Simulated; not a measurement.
**What GaI3 (model cell, started as ReO3 type) distorts into**

Which phase does GaI3 (model cell, started as ReO3 type) fall into along its unstable mode, and how much energy does it gain?

Main program and level: unnamed code; DFT PBEsol, scalar-relativistic, plane waves, PAW.

The structure was built from a prototype and need not be the compound's stable phase.

### 1. Set-up

It takes space group Pm-3m (No. 221, cubic). Conventional cell: a = 5.587 Å, b = 5.587 Å, c = 5.587 Å, α = 90.00°, β = 90.00°, γ = 90.00°. Nearest to Ga lie 6 I at 2.79 Å. I has 2 Ga at 2.79 Å nearest. Farther neighbours and most contacts between anions are not listed.

### 2. Modes at Γ

The cell comes from relaxations at this level that are not shown. The zone centre is the only wavevector solved here; it holds the modes that light can see, as far as symmetry allows. No field response is asked, since the mesh shows no gap.

The input, input.yaml:

```yaml
crystal:
  lattice:
    - [5.5866885338, 0.0, 0.0]
    - [0.0, 5.5866885338, 0.0]
    - [0.0, 0.0, 5.5866885338]
  atoms:
    - { symbol: Ga, position: [0.0, 0.0, 0.0] }
    - { symbol: I, position: [0.5, 0.0, 0.0] }
    - { symbol: I, position: [0.0, 0.5, 0.0] }
    - { symbol: I, position: [0.0, 0.0, 0.5] }
kpoints:
  mp_grid: { grid: [8, 8, 8] }
hamiltonian:
  xc: pbesol
scf:
  occupations: { method: methfessel_paxton, width: 0.15 }
output:
  eigenvalues: true
phonons:
  method: dfpt
```

Run with:

```bash
> dft run input.yaml --threads 4 --pin off --max-ram 7168MiB --backend cpu --events-out ev --progress --plain --runs-dir out
```

Numbers of over 12 decimals in the logs are rounded to 6 here.

The program printed:

```text
zone centre: on kpoints.mp_grid the ground state, and the responses unless they are solved on pairs of k-points, stand on 125 of the mesh's 512 k-points, reduced under 8 symmetry operations, with k and −k counted as one. Each operation leaves every solved displacement unchanged or reverses it
Engine: dft, aarch64-unknown-linux-gnu
Pseudopotentials: kind: paw
Pseudopotential: Ga, paw, valence charge 13, recommended cutoff 420 eV (normal), Ga.paw
Pseudopotential: I, paw, valence charge 17, recommended cutoff 420 eV (normal), I.paw
Functional definition: PBEsol
  exchange = pbesol_x
  correlation = pbesol_c
Crystal: 4 atoms, lattice volume = 174.367 Å³
Basis set: ecut = 420 eV, 3407 PW (Γ), exchange–correlation on 80×80×80 points (8 copies of the dense FFT grid, shifted against one another)
Bands: 39, of which v1, the nominal top of the filled ones, is band 32 counted from 1 (31 counted from 0)
Symmetry: 48 space group operations
k-points: 125 of 512 (irreducible under 8 space group operations)
Non-local potential: Ga, projectors of the file, l = 0: 2, l = 1: 2, l = 2: 3, l = 3: 1
Non-local potential: I, projectors of the file, l = 0: 2, l = 1: 2, l = 2: 2, l = 3: 2
PAW form: soft (Blöchl's): semilocal exchange-correlation on the pseudo side does not see the compensation charge
PAW frozen core: Ga, regenerated for the run's functional, and the local potential with it (the file was generated under x = pbe(κ = 0.804, μ = 0.219515), c = pbe(β = 0.066725))
PAW frozen core: I, regenerated for the run's functional, and the local potential with it (the file was generated under x = pbe(κ = 0.804, μ = 0.219515), c = pbe(β = 0.066725))
PAW one-centre angular grid: Ga, 590 points (default); XC on 64 Gauss nodes
PAW one-centre angular grid: I, 590 points (default); XC on 64 Gauss nodes
Initial density: superposition of atomic densities (neutral atoms: chi_scale 0, normalization atom), corrected by the library's trained network
Initial wavefunctions: pseudopotential atomic-orbital guess
Functional: x = pbesol(κ = 0.804, μ = 0.123457), c = pbesol(β = 0.046)
SCF iter   1: F=—  HF=-26040.561284 eV  |F-HF|=—  |Δ(HF+E_count)|=         —  Δρ=2.29e-3  dr2=8.70e-3  ethr=1.77e-3  ⟨swp⟩=8.0  Hψ=21945  notcnv=0  defer=57
preconditioner: auto → LDOS  [metal: Δε(μ)=0.029 eV  Ē_g=12.867 eV  σ=0.150 eV  W_gap=0.16  n_scr=32 (ndim 8)  ℏωp=16.4 eV  f_vac=0.264  D(μ)=4.13/eV (n_scr^D=26)  β→1.0]
SCF iter   2: F=—  HF=-26040.559105 eV  |F-HF|=—  |Δ(HF+E_count)|=   2.18e-3  S|Δr|=    0.00e0  Δρ=1.09e-3  dr2=2.07e-3  ethr=1.36e-5  ⟨swp⟩=2.0  Hψ=8123  notcnv=0  defer=69
SCF iter   3: F=—  HF=-26040.558402 eV  |F-HF|=—  |Δ(HF+E_count)|=   7.03e-4  S|Δr|=    0.00e0  Δρ=7.24e-4  dr2=5.91e-4  ethr=3.24e-6  ⟨swp⟩=2.0  Hψ=6586  notcnv=0  defer=69
SCF iter   4: F=—  HF=-26040.557927 eV  |F-HF|=—  |Δ(HF+E_count)|=   4.75e-4  S|Δr|=    0.00e0  Δρ=2.17e-4  dr2=7.11e-5  ethr=9.23e-7  ⟨swp⟩=2.0  Hψ=6096  notcnv=0  defer=69
SCF iter   5: F=—  HF=-26040.557891 eV  |F-HF|=—  |Δ(HF+E_count)|=   3.63e-5  S|Δr|=    0.00e0  Δρ=5.31e-5  dr2=5.23e-6  ethr=1.11e-7  ⟨swp⟩=2.0  Hψ=6620  notcnv=0  defer=69
SCF iter   6: F=—  HF=-26040.557890 eV  |F-HF|=—  |Δ(HF+E_count)|=   9.50e-7  S|Δr|=    0.00e0  Δρ=1.56e-5  dr2=3.96e-7  ethr=8.17e-9  ⟨swp⟩=2.0  Hψ=6613  notcnv=0  defer=69
SCF iter   7: F=—  HF=-26040.557889 eV  |F-HF|=—  |Δ(HF+E_count)|=   2.65e-7  S|Δr|=    0.00e0  Δρ=2.07e-6  dr2=6.00e-9  ethr=6.18e-10  ⟨swp⟩=2.0  Hψ=8658  notcnv=0  defer=69
SCF iter   8: F=—  HF=-26040.557889 eV  |F-HF|=—  |Δ(HF+E_count)|=   1.15e-9  S|Δr|=    0.00e0  Δρ=1.98e-7  dr2=8.21e-11  ethr=9.38e-12  ⟨swp⟩=3.0  Hψ=10315  notcnv=0  defer=69
SCF iter   9: F=-26040.557889 eV  HF=-26040.557889 eV  |F-HF|=1.46e-11  |Δ(HF+E_count)|=  6.18e-11  S|Δr|=    0.00e0  Δρ=3.14e-8  dr2=7.52e-13  ethr=1.00e-12  ⟨swp⟩=13.4  Hψ=26523  notcnv=0
SCF 1 converged in 9 iterations: F = -26040.557889 eV  dr2 = 7.52e-13
  greatest PAW one-centre occupation: 0.999 electrons in one spin orbital (limit 2), on the I atom at site 2 (counted from 0), in its partial waves of l = 2
DFPT response loops at Γ: preconditioner auto → none (partly filled bands, converged f_vac=0.259); β = 0.50; Broyden in place of MSR1
SCF converged after 9 iterations
Stability not checked: this state was not tested for a lower state beside it, because cold or Methfessel-Paxton smearing, or corrected tetrahedra, fill the levels in a way that the test cannot read (fill_not_monotonic; see scf.lower_state_search)
Free energy (F): -26040.557889 eV
Harris-Foulkes:  -26040.557889 eV  (|F-HF|=1.46e-11)
Internal energy: -26040.549334 eV  (E = F + TS)
E sigma→0 (E₀):  -26040.555751 eV
Entropy (-TS):   -0.008555 eV (-2.139 meV/atom)
Fermi energy:    3.299200 eV
--- Per-component energies (eV) ---
  E_band       = -1371.931114
  E_kinetic    = 681.653010
  E_local      = -9935.031427  (includes V_loc(G=0)·N_el)
  E_nonlocal   = 158.917484
  E_hartree    = 4911.856415
  E_xc         = -447.833973
  E_vxc        = -440.366806  (∫ρ·V_xc dr)
  E_paw        = -16158.329197  (= ΣΔE_a)
  E_vpaw       = -1660.816168  (= ΣTr[D̂ρ^β])
  E_aug_tail   = -0.000105  (compensation charges beyond the density's cutoff)
  E_ewald      = -5253.880945
  E_core_change = 2.099404  (= ΣΔE_core)
  E_smearing   = -0.008555  (= −TS)
  E_closure    = 0.000000  (closes the sum)
  Σ components = -26040.557889   (vs F -26040.557889, Δ=0.00e0)
--- Band table (eV; the first three rows and the last of 125) ---
  k-point 0: bands = [... 28 lower, 2.4815, 2.4815, 2.7297, 2.7297, 2.7297, 8.0986, 9.0620, 9.0620, ... 3 higher]
  k-point 1: bands = [... 28 lower, 2.4316, 2.4472, 2.6884, 2.6884, 2.7515, 8.2732, 9.0948, 9.2731, ... 3 higher]
  k-point 2: bands = [... 28 lower, 2.2587, 2.3671, 2.6470, 2.6470, 2.9693, 8.6957, 9.1801, 9.2535, ... 3 higher]
  k-point 124: bands = [... 28 lower, 2.2950, 3.4825, 3.4825, 3.4825, 5.9681, 5.9681, 5.9681, 6.7647, ... 3 higher]
--- Phonons (Γ-DFPT): 3 representative perturbations + reference, on 125 of 512 k-points (Σ response iterations 9) ---
  k mesh reduced under 8 symmetry operations, with k and −k counted as one. Each operation leaves every solved displacement unchanged or reverses it
  ASR residual: 3.752e-5 → 0.000e0 eV/Å²; symmetrization residual: 5.248e-6 eV/Å²
  ASR residual per site (eV/Å²): 2.10e-5 3.75e-5 3.75e-5 3.75e-5
  Γ frequencies (cm⁻¹): -57.62 -57.62 -57.62 0.00 0.00 0.00 9.20 9.20 9.20 105.68 105.68 105.68
  non-analytic LO–TO correction: not included (Born effective charges unavailable; polar crystals: no LO–TO splitting at Γ)
```

It took 1.9 min on 4 threads of Arm Neoverse V2, shared host; peak memory 2.6 GiB.

This step gave:

```
volume per atom                                         : 43.59 Å³
gap on the k-mesh                                       : 0 eV
sum-rule residual before enforcement                    : 3.75e-5 eV/Å²
point group                                             : m-3m
highest optical mode at the zone centre (no LO-TO term) : 105.7 cm⁻¹
lowest optical zone-centre mode                         : -57.62 cm⁻¹
```

Patterns of degenerate modes are one choice out of their space. The modes at Γ (shares of kinetic energy by element, %) (negative means imaginary):

| mode | frequency (cm⁻¹) | symmetry | Ga % | I % |
| --- | --- | --- | --- | --- |
| 1 | -57.6 | T1u | 63 | 37 |
| 2 | -57.6 | T1u | 63 | 37 |
| 3 | -57.6 | T1u | 63 | 37 |
| 4 | 0.0 | acoustic | 15 | 85 |
| 5 | 0.0 | acoustic | 15 | 85 |
| 6 | 0.0 | acoustic | 15 | 85 |
| 7 | 9.2 | T2u | 0 | 100 |
| 8 | 9.2 | T2u | 0 | 100 |
| 9 | 9.2 | T2u | 0 | 100 |
| 10 | 105.7 | T1u | 21 | 79 |
| 11 | 105.7 | T1u | 21 | 79 |
| 12 | 105.7 | T1u | 21 | 79 |

Displacements in mode 1 (-57.6 cm⁻¹), the largest set to 1:
```
Ga1  0.00  0.04  1.00
I2   0.00 -0.01 -0.37
I3   0.00  0.01 -0.37
I4   0.00 -0.01  0.20
```

Displacements in mode 12 (105.7 cm⁻¹), the largest set to 1:
```
Ga1  0.00 -0.01 -0.75
I2   0.00  0.00 -0.29
I3   0.00  0.01 -0.29
I4   0.00  0.00  1.00
```

Before it was imposed, the acoustic sum rule was missed by 3.8e-5 eV/Å². Small misses are needed for a sound result but don't prove that mesh and cutoff are converged. The lowest optical mode is imaginary, 57.6i cm⁻¹, so the energy falls along it.

### 3. The mode frozen in, largest atomic shift 0 Å

The mode followed lies at Γ with frequency 57.6i cm⁻¹ and is 3-fold degenerate, the softest among the wavevectors solved. At small amplitude the distorted cell has space group no. 160 by a symmetry search on the positions. The undistorted cell that holds it gives the zero of energy on the same k mesh.

Edit input.yaml of step 2 so:

```diff
@@ -17,4 +17,4 @@
 output:
+  forces: true
+  stress: true
   eigenvalues: true
-phonons:
-  method: dfpt
```

The program printed:

```text
[...]
Crystal: 4 atoms, lattice volume = 174.367 Å³
Basis set: ecut = 420 eV, 3407 PW (Γ), exchange–correlation on 80×80×80 points (8 copies of the dense FFT grid, shifted against one another)
Bands: 39, of which v1, the nominal top of the filled ones, is band 32 counted from 1 (31 counted from 0)
Symmetry: 48 space group operations
[...]
k-points: 35 of 512
[...]
k-point 0: bands = [... 28 lower, 2.4816, 2.4816, 2.7297, 2.7297, 2.7297, 8.0986, 9.0620, 9.0620, ... 3 higher]
  k-point 1: bands = [... 28 lower, 2.4316, 2.4472, 2.6885, 2.6885, 2.7515, 8.2732, 9.0948, 9.2731, ... 3 higher]
  k-point 2: bands = [... 28 lower, 2.2588, 2.3671, 2.6470, 2.6470, 2.9693, 8.6957, 9.1801, 9.2535, ... 3 higher]
  k-point 34: bands = [... 28 lower, 2.2950, 3.4825, 3.4825, 3.4825, 5.9682, 5.9682, 5.9682, 6.7648, ... 3 higher]
[key lines of the parts left out:]
SCF converged after 7 iterations
Free energy (F): -26040.557889 eV
Fermi energy:    3.299234 eV
P = ⅓ Tr σ = -0.0033 GPa (-0.033 kbar)
```

Wall time 4.2 s (4 threads); peak memory 0.56 GiB.

Numbers from this step:

```
pressure                         : -0.003343 GPa
energy from the undistorted cell : 0 meV/atom
```

The run ends at a pressure of 0.00 GPa.

### 4. The mode frozen in, largest atomic shift 0.6 Å

The atoms are moved along the unstable eigenvector, the largest shift by 0.6 Å, with the cell fixed.

input.yaml, the sections that differ from step 3:

```yaml
crystal:
  lattice:
    - [5.5866885338, 0.0, 0.0]
    - [0.0, 5.5866885338, 0.0]
    - [0.0, 0.0, 5.5866885338]
  atoms:
    - { symbol: Ga, position: [0.0620063495, -0.0620063495, -0.0620063495] }
    - { symbol: I, position: [0.5121405919, 0.0231038516, 0.0231038516] }
    - { symbol: I, position: [-0.0231038516, 0.4878594081, 0.0231038516] }
    - { symbol: I, position: [-0.0231038516, 0.0231038516, 0.4878594081] }
# kpoints, hamiltonian, scf, output: as in step 3
```

The program printed:

```text
[...]
Crystal: 4 atoms, lattice volume = 174.367 Å³
Basis set: ecut = 420 eV, 3407 PW (Γ), exchange–correlation on 80×80×80 points (8 copies of the dense FFT grid, shifted against one another)
Bands: 39, of which v1, the nominal top of the filled ones, is band 32 counted from 1 (31 counted from 0)
Symmetry: 6 space group operations
[...]
k-points: 65 of 512 (time reversal used)
[...]
k-point 0: bands = [... 28 lower, 2.4076, 2.6021, 2.7772, 2.7772, 2.9006, 7.3184, 8.1402, 8.6865, ... 3 higher]
  k-point 1: bands = [... 28 lower, 2.3703, 2.5408, 2.7394, 2.7851, 2.9480, 7.4620, 8.3055, 8.7463, ... 3 higher]
  k-point 2: bands = [... 28 lower, 2.2186, 2.4185, 2.6927, 2.7655, 3.2997, 7.7689, 8.7074, 8.7918, ... 3 higher]
  k-point 64: bands = [... 28 lower, 2.1450, 3.4767, 3.4767, 3.5717, 5.4223, 6.8779, 6.8779, 7.1248, ... 3 higher]
[key lines of the parts left out:]
SCF converged after 7 iterations
Free energy (F): -26040.739835 eV
Fermi energy:    3.405811 eV
P = ⅓ Tr σ = 0.4726 GPa (4.726 kbar)
```

The job ended after 12 s (4 threads; peak memory 0.63 GiB).

This step gave:

* pressure: 0.4726 GPa
* energy from the undistorted cell: -45.59 meV/atom

The energy, extrapolated to zero smearing, is -45.59 meV/atom against the undistorted cell.

The run ends at a pressure of 0.47 GPa, with forces up to 0.36 eV/Å.

### 5. Energy along the mode, all amplitudes (two of the runs are shown above)

An imaginary frequency means negative curvature, so the energy should fall and then rise again as anharmonic terms take over.

This step gave:

| Property | Result |
| --- | --- |
| depth at the lowest point sampled | 45.59 meV/atom |
| largest atomic shift at that point | 0.6 Å |

Table of energy from the parent by largest atomic shift:

```csv
largest atomic shift (Å),energy from the parent (meV/atom)
0.000,0
0.040,-0.263
0.080,-1.05
0.140,-3.20
0.220,-7.80
0.320,-16.1
0.450,-29.8
0.600,-45.6
```

Displacement at unit largest shift by atom:

```csv
atom,x (Å),y (Å),z (Å),size
Ga1,0.577,-0.577,-0.577,0.999
I2,0.113,0.215,0.215,0.324
I3,-0.215,-0.113,0.215,0.324
I4,-0.215,0.215,-0.113,0.324
```

The lowest of the steps tried is the last one, at 0.6 Å, 45.6 meV/atom below the parent; the bottom of the well need not coincide with a step.

(Continued in part 2 of 3.)

[Logs are printed without paths, hosts, clocks, repeated set-up lines and the standing remarks that a program may print on its own settings, such as how far it seeks lower states.]

[Hosts, paths, dates, database ids (printed as entryN), source tags and the programs' standing remarks are cut or masked in the printed files.]
